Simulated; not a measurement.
# CuBiPbS3 (Aikinite): the gap up the ladder of methods

Aim: the gap of CuBiPbS3 (Aikinite) at several levels of theory on one structure, with the time that each takes.

Main program and level: unnamed code; density functionals, hybrids and G0W0, plane waves, PAW.

In doubt: one-shot GW on d or f shells is unsure (step 6), so the values of those runs are not to be relied on.

**1. Set-up**

It takes space group Pnma (No. 62, orthorhombic). The conventional cell has a = 11.638 Å, b = 4.039 Å, c = 11.319 Å, α = 90.00°, β = 90.00°, γ = 90.00°. Cu has 4 S at 2.31 to 2.40 Å nearest. Nearest to Bi lie 6 S at 2.66 to 3.16 Å. Pb has 7 S at 2.89 to 3.26 Å and 2 Cu at 3.29 Å nearest. Nearest to S lie 2 Cu at 2.35 Å and 1 Bi at 2.66 Å and 2 Pb at 2.99 Å. Nearest to S lie 1 Cu at 2.31 Å and 3 Pb at 2.89 to 2.99 Å and 2 Bi at 2.95 Å. Nearest to S lie 1 Cu at 2.40 Å and 3 Bi at 2.76 to 3.16 Å and 2 Pb at 3.26 Å. Farther neighbours and most contacts between anions are not listed.

The cell and positions come from the Crystallography Open Database and are kept as given unless a step says otherwise. Spin-orbit coupling is left out unless a step names it. The default PAW set here is soft_2. Its files were made with PBE.

**2. r2SCAN on the 2×6×2 mesh**

Levels along a band path and on the mesh show where this functional puts the band edges.

This step: DFT, r2SCAN, plane waves, PAW.

input.yaml reads:

```yaml
crystal:
  lattice:
    - [11.638, 0.0, 0.0]
    - [0.0, 4.039, 0.0]
    - [0.0, 0.0, 11.319]
  atoms:
    - { symbol: Cu, position: [0.2338, 0.25, 0.2085] }
    - { symbol: Cu, position: [0.2662, 0.75, 0.7085] }
    - { symbol: Cu, position: [0.7338, 0.25, 0.2915] }
    - { symbol: Cu, position: [0.7662, 0.75, 0.7915] }
    - { symbol: Bi, position: [0.0189, 0.25, 0.6827] }
    - { symbol: Bi, position: [0.4811, 0.75, 0.1827] }
    - { symbol: Bi, position: [0.5189, 0.25, 0.8173] }
    - { symbol: Bi, position: [0.9811, 0.75, 0.3173] }
    - { symbol: Pb, position: [0.8329, 0.25, 0.0105] }
    - { symbol: Pb, position: [0.6671, 0.75, 0.5105] }
    - { symbol: Pb, position: [0.3329, 0.25, 0.4895] }
    - { symbol: Pb, position: [0.1671, 0.75, 0.9895] }
    - { symbol: S, position: [0.716, 0.25, 0.6986] }
    - { symbol: S, position: [0.784, 0.75, 0.1986] }
    - { symbol: S, position: [0.216, 0.25, 0.8014] }
    - { symbol: S, position: [0.284, 0.75, 0.3014] }
    - { symbol: S, position: [0.0467, 0.25, 0.14] }
    - { symbol: S, position: [0.4533, 0.75, 0.64] }
    - { symbol: S, position: [0.5467, 0.25, 0.36] }
    - { symbol: S, position: [0.9533, 0.75, 0.86] }
    - { symbol: S, position: [0.3775, 0.25, 0.0559] }
    - { symbol: S, position: [0.1225, 0.75, 0.5559] }
    - { symbol: S, position: [0.8775, 0.25, 0.4441] }
    - { symbol: S, position: [0.6225, 0.75, 0.9441] }
kpoints:
  mp_grid: { grid: [2, 6, 2] }
  band_path:
    path:
      - [[0.0, 0.0, 0.0], [0.5, 0.0, 0.0], [0.5, 0.5, 0.0], [0.0, 0.5, 0.0], [0.0, 0.0, 0.0], [0.0, 0.0, 0.5], [0.5, 0.0, 0.5], [0.5, 0.5, 0.5], [0.0, 0.5, 0.5], [0.0, 0.0, 0.5]]
      - [[0.5, 0.0, 0.0], [0.5, 0.0, 0.5]]
      - [[0.0, 0.5, 0.0], [0.0, 0.5, 0.5]]
      - [[0.5, 0.5, 0.0], [0.5, 0.5, 0.5]]
    npoints: 10
hamiltonian:
  xc: r2scan
scf:
  occupations: { method: fermi_dirac, width: 0.02 }
  n_extra_bands: 12
output:
  eigenvalues: true
```

Command:

```
$ dft run input.yaml --threads 16 --pin off --max-ram 82944MiB --backend cuda --events-out ev --progress --plain --runs-dir out --devices 1 --max-vram 78GiB
```

Numbers of over 12 decimals in the logs are rounded to 6 here.

The log of the run:

```text
scf.n_extra_bands = 12 over 132 filled bands (N_el = 264.0): the run solves 144 bands
GPUs: using 1 of 1 available (devices: 1).
Engine: dft, aarch64-unknown-linux-gnu
Pseudopotentials: kind: paw
Pseudopotential: Cu, paw, valence charge 19, recommended cutoff 500 eV (meta_gga), Cu.paw
Pseudopotential: Bi, paw, valence charge 15, recommended cutoff 500 eV (meta_gga), Bi.paw
Pseudopotential: Pb, paw, valence charge 14, recommended cutoff 500 eV (meta_gga), Pb.paw
Pseudopotential: S, paw, valence charge 6, recommended cutoff 500 eV (meta_gga), S.paw
Functional definition: r2SCAN
  parameter k0 = 0.174
  parameter k1 = 0.065
  parameter a1 = 4.9479
  exchange = r2scan_x(k0 = k0, k1 = k1, a1 = a1)
  correlation = r2scan_c
[...]
Crystal: 24 atoms, lattice volume = 532.060 Å³
Basis set: ecut = 500 eV, 13537 PW (Γ), exchange–correlation on 360×120×360 points (64 copies of the dense FFT grid, shifted against one another)
Bands: 144, of which v1, the nominal top of the filled ones, is band 132 counted from 1 (131 counted from 0)
Symmetry: 8 space group operations
Space group: Pnma (ITA 62), of the structure as read, at distance tolerance 8.1e-5 Å
k-points: 16 of 24
Non-local potential: Cu, projectors of the file, l = 0: 3, l = 1: 2, l = 2: 3, l = 3: 1
Non-local potential: Bi, projectors of the file, l = 0: 2, l = 1: 2, l = 2: 2, l = 3: 2
Non-local potential: Pb, projectors of the file, l = 0: 2, l = 1: 2, l = 2: 2, l = 3: 2
Non-local potential: S, projectors of the file, l = 0: 2, l = 1: 2, l = 2: 2
PAW form: soft (Blöchl's): semilocal exchange-correlation on the pseudo side does not see the compensation charge
PAW frozen core: Cu, regenerated for the run's functional (the file was generated under x = pbe(κ = 0.804, μ = 0.219515), c = pbe(β = 0.066725))
PAW frozen core: Bi, regenerated for the run's functional (the file was generated under x = pbe(κ = 0.804, μ = 0.219515), c = pbe(β = 0.066725))
PAW frozen core: Pb, regenerated for the run's functional (the file was generated under x = pbe(κ = 0.804, μ = 0.219515), c = pbe(β = 0.066725))
PAW frozen core: S, regenerated for the run's functional (the file was generated under x = pbe(κ = 0.804, μ = 0.219515), c = pbe(β = 0.066725))
PAW one-centre angular grid: Cu, 590 points (default); XC on 160 Gauss nodes
PAW one-centre angular grid: Bi, 590 points (default); XC on 160 Gauss nodes
PAW one-centre angular grid: Pb, 590 points (default); XC on 160 Gauss nodes
[...]
Initial density: superposition of atomic densities (neutral atoms: chi_scale 0, normalization atom), corrected by the library's trained network
Initial wavefunctions: pseudopotential atomic-orbital guess
[...]
Functional: x = r2scan, c = r2scan; τ floored in thin density (d = 2e-4 eV/Å³)
SCF iter   1: F=—  HF=-134733.304661 eV  |F-HF|=—  |Δ(HF+E_count)|=         —  Δρ=1.97e-2  dr2=1.41e0  dr2_τ=6.61e-2  ethr=1.77e-3  ⟨swp⟩=6.3  Hψ=9272  notcnv=0  defer=5
preconditioner: auto → Resta (q_TF=auto, 2.428 Å⁻¹)  ε∞=4.6  [insulator: Δε(μ)=1.191 eV  Ē_g=12.876 eV  σ=0.020 eV  W_gap=1.00  n_scr=134 (ndim 8)  ℏωp=24.5 eV  f_vac=0.016  D(μ)=0.00/eV (n_scr^D=0)  ε∞_Penn≈4.6]
SCF iter   2: F=—  HF=-134733.501271 eV  |F-HF|=—  |Δ(HF+E_count)|=   1.97e-1  Δρ=1.79e-2  dr2=1.09e0  dr2_τ=9.83e-3  ethr=5.33e-4  ⟨swp⟩=2.0  Hψ=5024  notcnv=0  defer=96
SCF iter   3: F=—  HF=-134733.257889 eV  |F-HF|=—  |Δ(HF+E_count)|=   2.43e-1  Δρ=5.48e-3  dr2=1.25e-1  dr2_τ=1.00e-3  ethr=4.12e-4  ⟨swp⟩=2.1  Hψ=4544  notcnv=0  defer=96
SCF iter   4: F=—  HF=-134733.243459 eV  |F-HF|=—  |Δ(HF+E_count)|=   1.44e-2  Δρ=1.44e-3  dr2=7.51e-3  dr2_τ=1.94e-4  ethr=4.74e-5  ⟨swp⟩=2.0  Hψ=3270  notcnv=0  defer=104
SCF iter   5: F=—  HF=-134733.244764 eV  |F-HF|=—  |Δ(HF+E_count)|=   1.30e-3  Δρ=7.42e-4  dr2=2.11e-3  dr2_τ=2.21e-5  ethr=2.84e-6  ⟨swp⟩=2.0  Hψ=2581  notcnv=0  defer=104
SCF iter   6: F=—  HF=-134733.245587 eV  |F-HF|=—  |Δ(HF+E_count)|=   8.23e-4  Δρ=1.57e-4  dr2=1.13e-4  dr2_τ=3.33e-6  ethr=7.98e-7  ⟨swp⟩=2.0  Hψ=3159  notcnv=0  defer=104
[...]
SCF 1 converged in 9 iterations: F = -134733.244616 eV  dr2 = 6.86e-8
[...]
SCF converged after 9 iterations
[...]
k-point 1: bands = ["-106.0799", "-106.0799", "-106.0799", "-106.0799", "-61.9434", "-61.9434", "-61.9434", "-61.9434", "-61.9371", "-61.9371", "-61.9371", "-61.9371", "-61.9225", "-61.9225", "-61.9225", "-61.9225", "-14.9653", "-14.9653", "-14.9635", "-14.9635", "-14.9476", "-14.9476", "-14.9459", "-14.9459", "-14.9426", "-14.9426", "-14.9401", "-14.9401", "-14.9194", "-14.9194", "-14.9187", "-14.9187", "-14.9177" [...]
  k-point 2: bands = ["-106.0799", "-106.0799", "-106.0799", "-106.0799", "-61.9434", "-61.9434", "-61.9434", "-61.9434", "-61.9371", "-61.9371", "-61.9371", "-61.9371", "-61.9225", "-61.9225", "-61.9225", "-61.9225", "-14.9584", "-14.9581", "-14.9553", "-14.9550", "-14.9516", "-14.9516", "-14.9515", "-14.9515", "-14.9417", "-14.9415", "-14.9397", "-14.9393", "-14.9212", "-14.9211", "-14.9205", "-14.9205", "-14.9186" [...]
  k-point 15: bands = ["-106.0799", "-106.0799", "-106.0799", "-106.0799", "-61.9434", "-61.9434", "-61.9434", "-61.9434", "-61.9372", "-61.9372", "-61.9372", "-61.9372", "-61.9225", "-61.9225", "-61.9225", "-61.9225", "-14.9729", "-14.9729", "-14.9729", "-14.9729", "-14.9389", "-14.9389", "-14.9389", "-14.9389", "-14.9281", "-14.9281", "-14.9281", "-14.9281", "-14.9255", "-14.9255", "-14.9255", "-14.9255", "-14.9164 [...]
```

It took 5.9 s on 1 × NVIDIA GB200 (shared by 2 runs) with 16 threads of Arm Neoverse V2, shared host; peak memory 1.9 GiB.

In the SCF lines HF is the Harris–Foulkes energy and dr2 the Hartree energy of the density residual, in eV; the loop may stop once dr2 is under the threshold and the program's other checks hold. Hψ counts applications of the Hamiltonian.

Numbers from this step:

```yaml
filled_bands: 132
gap: 0.8559 eV
valence_top_at: k = (0.000, 0.000, 0.450)
conduction_bottom_at: k = (0.000, 0.250, 0.000)
least_direct_gap: 0.9050 eV
```

Over mesh and path the gap is 0.856 eV, from k = (0.000, 0.000, 0.450) to k = (0.000, 0.250, 0.000). The least direct gap found is 0.905 eV, at k = (0.000, 0.000, 0.350). On the 2×6×2 mesh alone the same run gives 0.962 eV, so that mesh misses an edge of r2SCAN: 0.962 − 0.856 = +0.106 eV.

**3. r2SCAN+SOC on the 2×6×2 mesh**

This run has two-component orbitals with spin-orbit coupling.

This step: DFT, r2SCAN with spin-orbit coupling, plane waves, PAW.

Changes to input.yaml since step 2:

```diff
@@ -34,7 +34,14 @@
     path:
-      - [[0.0, 0.0, 0.0], [0.5, 0.0, 0.0], [0.5, 0.5, 0.0], [0.0, 0.5, 0.0], [0.0, 0.0, 0.0], [0.0, 0.0, 0.5], [0.5, 0.0, 0.5], [0.5, 0.5, 0.5], [0.0, 0.5, 0.5], [0.0, 0.0, 0.5]]
-      - [[0.5, 0.0, 0.0], [0.5, 0.0, 0.5]]
-      - [[0.0, 0.5, 0.0], [0.0, 0.5, 0.5]]
-      - [[0.5, 0.5, 0.0], [0.5, 0.5, 0.5]]
-    npoints: 10
+      - [0.0, 0.0, 0.0]
+      - [0.5, 0.0, 0.0]
+      - [0.5, 0.5, 0.0]
+      - [0.0, 0.5, 0.0]
+      - [0.0, 0.0, 0.5]
+      - [0.5, 0.0, 0.5]
+      - [0.5, 0.5, 0.5]
+      - [0.0, 0.5, 0.5]
+      - [0.0, 0.0, 0.45]
+      - [0.0, 0.25, 0.0]
+      - [0.0, 0.0, 0.35]
+    npoints: 1
 hamiltonian:
@@ -43,3 +50,6 @@
   occupations: { method: fermi_dirac, width: 0.02 }
-  n_extra_bands: 12
+  n_extra_bands: 24
+magnetization:
+  noncollinear: true
+  spin_orbit: true
 output:
```

The log of the run:

```text
[...]
GPUs: using 1 of 1 available (devices: 1).
[...]
non-collinear run that drives no moment, with spin-orbit: no starting moment large enough to seed its density (crystal.atoms[].spin), no starting occupations that ask for one, no magnetisation constraint and no magnetic field, so the semilocal B_xc is pinned to zero
[...]
Crystal: 24 atoms, lattice volume = 532.060 Å³
Basis set: ecut = 500 eV, 13537 PW (Γ), exchange–correlation on 360×120×360 points (64 copies of the dense FFT grid, shifted against one another)
Bands: 288, of which v1, the nominal top of the filled ones, is band 264 counted from 1 (263 counted from 0)
Symmetry: 8 space group operations + 8 with time reversal
[...]
k-points: 16 of 24
Projection manifold: j_resolved (fully-relativistic pseudo-atomic orbitals)
[...]
SCF iter   1: F=—  HF=-134456.129989 eV  |F-HF|=—  |Δ(HF+E_count)|=         —  Δρ=4.29e-2  dr2=1.85e1  dr2_τ=5.75e-2  dr2_m=0.00e0 (ungated)  ethr=3.10e-3  |M|=0.00e0 ∫|m|=0.00e0 μB  |m|>n=0.0e0 m-floor=0.0e0 τ_xc=0.0e0  β_m=0.30  ⟨swp⟩=6.9  Hψ=11098  notcnv=0  defer=10
[...]
spin=Noncollinear: Resta preconditioning applied to the charge; magnetization (m_x, m_y, m_z) channels mix plain (no charge-response kernel on spin).
[...]
SCF 1 converged in 11 iterations: F = -134452.696002 eV  dr2 = 6.45e-8
[...]
SCF converged after 11 iterations
[...]
```

Wall time 9 s (1 × NVIDIA GB200 (shared by 2 runs) with 16 threads); peak memory 3.7 GiB.

This step gave:

| Property | Result |
| --- | --- |
| gap | 0.5422 eV |
| valence top at | k = (0.000, 0.000, 0.450) |
| conduction bottom at | k = (0.000, 0.000, 0.350) |
| least direct gap | 0.5511 eV |

Over mesh and listed points the gap is 0.542 eV, from k = (0.000, 0.000, 0.450) to k = (0.000, 0.000, 0.350). The least direct gap found is 0.551 eV, at k = (0.000, 0.000, 0.350). r2SCAN+SOC against r2SCAN: 0.542 − 0.856 = −0.314 eV. Mesh, set of files and cutoff are the same, but the conduction bottom lies at another k point, so this need not be the shift of one pair of states. The spin-orbit run sees mesh and listed points alone, so its gap is an upper bound: the coupling can move an edge off these points, and the change over the zone, its sign included where it is small, is not known.

**4. HSE06 on the 2×4×2 mesh**

HSE06 mixes in a quarter of exact exchange at short range.

This step: DFT, HSE06, plane waves, PAW.

Changes to input.yaml since step 3:

```diff
@@ -31,3 +31,3 @@
 kpoints:
-  mp_grid: { grid: [2, 6, 2] }
+  mp_grid: { grid: [2, 4, 2] }
   band_path:
@@ -47,9 +47,6 @@
 hamiltonian:
-  xc: r2scan
+  xc: hse06
 scf:
-  occupations: { method: fermi_dirac, width: 0.02 }
-  n_extra_bands: 24
-magnetization:
-  noncollinear: true
-  spin_orbit: true
+  occupations: { method: fixed }
+  n_extra_bands: 12
 output:
```

The log of the run:

```text
[...]
GPUs: using 1 of 1 available (devices: 1).
[...]
davidson cushion auto → on  (no smearing: the cushion is to keep the highest requested band from converging to the state above it; pin scf.eigensolver.cushion to override)
[...]
Crystal: 24 atoms, lattice volume = 532.060 Å³
Basis set: ecut = 420 eV, 10407 PW (Γ)
Bands: 144, of which v1, the nominal top of the filled ones, is band 132 counted from 1 (131 counted from 0)
Symmetry: 8 space group operations
[...]
k-points: 12 of 16
[...]
SCF iter   6: F=-134545.900968 eV  HF=-134545.900955 eV  |F-HF|=1.28e-5  |Δ(HF+E_count)|=   1.27e-5  Δρ=7.31e-5  dr2=2.21e-5  ethr=1.77e-7  ⟨swp⟩=3.4  Hψ=3970  notcnv=0
SCF 1 stopped early in 6 iterations: F = -134545.900968 eV  dr2 = 2.21e-5
[...]
hybrid outer 1: dexx = +1.563e-1 eV, tail = 7.58e-4 eV
[...]
SCF 3 converged in 6 iterations: F = -134578.142286 eV  dr2 = 4.81e-8
[...]
hybrid outer 2: dexx = +2.793e-5 eV, tail = 5.14e-7 eV, Δε = 4.89e-3 eV (about 1.72e-4 eV left of the loop's levels)
[...]
```

The job ended after 58 s (1 × NVIDIA GB200 (shared by 2 runs) with 16 threads; peak memory 4.1 GiB).

Numbers from this step:

```
gap                     : 1.434 eV
valence top at          : k = (0.000, 0.000, 0.450)
conduction bottom at    : k = (0.000, 0.250, 0.000)
least direct gap        : 1.449 eV
exact-exchange fraction : 0.25
```

Over mesh and listed points the gap is 1.434 eV, from k = (0.000, 0.000, 0.450) to k = (0.000, 0.250, 0.000). The least direct gap found is 1.449 eV, at k = (0.000, 0.000, 0.350). On the 2×4×2 mesh alone the same run gives 1.436 eV, so that mesh misses an edge of HSE06: 1.436 − 1.434 = +0.002 eV. HSE06 against r2SCAN: 1.434 − 0.856 = +0.578 eV. The runs also differ in mesh (2×6×2 and 2×4×2) and plane-wave cutoff (500 eV and 420 eV), so how much of this comes from the functional alone is not known.

**5. HSE06+SOC on the 2×4×2 mesh**

This step: DFT, HSE06 with spin-orbit coupling, plane waves, PAW.

Changes to input.yaml since step 4:

```diff
@@ -49,4 +49,7 @@
 scf:
-  occupations: { method: fixed }
-  n_extra_bands: 12
+  occupations: { method: fermi_dirac, width: 0.02 }
+  n_extra_bands: 24
+magnetization:
+  noncollinear: true
+  spin_orbit: true
 output:
```

The log of the run:

```text
[...]
GPUs: using 1 of 1 available (devices: 1).
[...]
Crystal: 24 atoms, lattice volume = 532.060 Å³
Basis set: ecut = 420 eV, 10407 PW (Γ)
Bands: 288, of which v1, the nominal top of the filled ones, is band 264 counted from 1 (263 counted from 0)
Symmetry: 8 space group operations + 8 with time reversal
[...]
k-points: 12 of 16
Projection manifold: j_resolved (fully-relativistic pseudo-atomic orbitals)
[...]
SCF iter   2: F=—  HF=-134868.221387 eV  |F-HF|=—  |Δ(HF+E_count)|=    2.06e0  Δρ=4.20e-2  dr2=6.26e0  dr2_m=0.00e0 (ungated)  ethr=6.00e-3  |M|=0.00e0 ∫|m|=0.00e0 μB  |m|>n=0.0e0 m-floor=0.0e0 τ_xc=0.0e0  β_m=0.28  ⟨swp⟩=4.8  Hψ=9883  notcnv=0
[...]
hybrid outer 1: dexx = +1.617e-1 eV, tail = 7.11e-4 eV
[...]
SCF 3 converged in 6 iterations: F = -134667.422216 eV  dr2 = 1.46e-8
[...]
```

Elapsed: 4 min, on 1 × NVIDIA GB200 (shared by 2 runs) with 16 threads; peak memory 13 GiB; 39 min of CPU time.

This step gave:

```
gap                     : 1.013 eV
valence top at          : k = (0.000, 0.000, 0.450)
conduction bottom at    : k = (0.000, 0.000, 0.350)
least direct gap        : 1.024 eV
exact-exchange fraction : 0.25
```

Over mesh and listed points the gap is 1.013 eV, from k = (0.000, 0.000, 0.450) to k = (0.000, 0.000, 0.350). The least direct gap found is 1.024 eV, at k = (0.000, 0.000, 0.350). On the 2×4×2 mesh alone the same run gives 1.098 eV, so that mesh misses an edge of HSE06+SOC: 1.098 − 1.013 = +0.085 eV. HSE06+SOC against HSE06: 1.013 − 1.434 = −0.421 eV. Mesh, set of files and cutoff are the same, but the conduction bottom lies at another k point, so this need not be the shift of one pair of states. The spin-orbit run sees mesh and listed points alone, so its gap is an upper bound: the coupling can move an edge off these points, and the change over the zone, its sign included where it is small, is not known.

**6. G0W0@r2SCAN, 2×4×2 mesh, 2917 empty bands, screening to 180 eV, hard PAW files**

G0W0 replaces the xc potential by a self-energy built once from the orbitals of the start. Levels are corrected in the window of bands that the input names, at points of the mesh.

This step: G0W0 on r2SCAN, plane waves, PAW.

Changes to input.yaml since step 5:

```diff
@@ -32,25 +32,12 @@
   mp_grid: { grid: [2, 4, 2] }
-  band_path:
-    path:
-      - [0.0, 0.0, 0.0]
-      - [0.5, 0.0, 0.0]
-      - [0.5, 0.5, 0.0]
-      - [0.0, 0.5, 0.0]
-      - [0.0, 0.0, 0.5]
-      - [0.5, 0.0, 0.5]
-      - [0.5, 0.5, 0.5]
-      - [0.0, 0.5, 0.5]
-      - [0.0, 0.0, 0.45]
-      - [0.0, 0.25, 0.0]
-      - [0.0, 0.0, 0.35]
-    npoints: 1
 hamiltonian:
-  xc: hse06
+  xc: r2scan
+  pseudopotentials: { kind: paw, source: dft }
 scf:
-  occupations: { method: fermi_dirac, width: 0.02 }
-  n_extra_bands: 24
-magnetization:
-  noncollinear: true
-  spin_orbit: true
-output:
-  eigenvalues: true
+  occupations: { method: fixed }
+gw:
+  n_empty_bands: 2917
+  ecut_chi: 180.0
+  qp_bands: [v4, c4]
+  qp_kpoints: band_edges
+  screening: { model: contour_deformation }
```

The log of the run:

```text
GPUs: using 1 of 1 available (devices: 1).
[...]
Crystal: 24 atoms, lattice volume = 532.060 Å³
Basis set: ecut = 700 eV, 22375 PW (Γ), exchange–correlation on 480×160×480 points (64 copies of the dense FFT grid, shifted against one another)
Bands: 197, of which v1, the nominal top of the filled ones, is band 164 counted from 1 (163 counted from 0)
Symmetry: 8 space group operations
[...]
k-points: 12 of 16
[...]
5   167     11.9224   -10.4177    -3.3251   -13.6991  0.7768    11.8787    11.8787  root
     5   168     11.9224   -10.4177    -3.3251   -13.6991  0.7768    11.8787    11.8787  root
[...]
11   165     11.9803   -10.1184    -3.4974   -13.5361  0.7755    11.9006    11.9005  root
    11   166     11.9803   -10.1184    -3.4974   -13.5361  0.7755    11.9006    11.9005  root
    11   167     11.9803   -10.1184    -3.4974   -13.5361  0.7755    11.9006    11.9005  root
    11   168     11.9803   -10.1184    -3.4974   -13.5361  0.7755    11.9006    11.9005  root
[key lines of the parts left out:]
SCF converged after 12 iterations
```

Elapsed: 8.4 min, on 1 × NVIDIA GB200 (shared by 2 runs) with 16 threads; peak memory 35 GiB; 20 min of CPU time.

Numbers from this step:

| Property | Result |
| --- | --- |
| bands summed | 3081 |
| RPA ε∞ on this mesh (eigenvalues) | 12.03, 13.11, 13.41 |
| plane waves in the screening matrix | 2953 |
| G0W0 gap over the corrected points | 0.8560 eV |
| k of the valence top | 0, 0, -0.5 |
| k of the conduction bottom | 0, 0.25, 0 |
| starting gap on the mesh | 0.8598 eV |
| Z at the valence top | 0.7054 |
| Z at the conduction bottom | 0.7837 |
| least direct G0W0 gap over the corrected points | 0.9383 eV |

Over all 12 irreducible mesh points the G0W0 gap is 0.856 eV, from k = (0.000, 0.000, -0.500) to k = (0.000, 0.250, 0.000). The r2SCAN gap of this run on the mesh is 0.860 eV. The two states that bound the G0W0 gap lie that far apart at the start, so the correction of the gap is 0.856 − 0.860 = −0.004 eV. The program's warnings for this run: eigensolver not converged.

(Continued in part 2 of 2.)

[Paths, hosts, dates, memory and timing lines, banners, echoed tables and standing remarks are left out of the program output.]

[Logs are printed without paths, hosts, clocks, repeated set-up lines and the standing remarks that a program may print on its own settings, such as how far it seeks lower states.]

[Runs of the session that timed out or met a known fault of the program may be left out.]

[Cells called generated may have been cut or substituted from an entry of the Crystallography Open Database or the Materials Project.]

[Hosts, paths, dates, database ids (printed as entryN), source tags and the programs' standing remarks are cut or masked in the printed files.]

[Where an RPA ε∞ is given, it is that of the G0W0 mesh and is not shown converged in it. Names of k-points follow the symmetry that the program found, which can be lower than the space group named. Band edges on a path are those of the sampled points; other points can move an edge, and change direct to indirect where valleys lie close.]

[Hybrid gaps are those of their k-mesh and are not shown converged in it.]
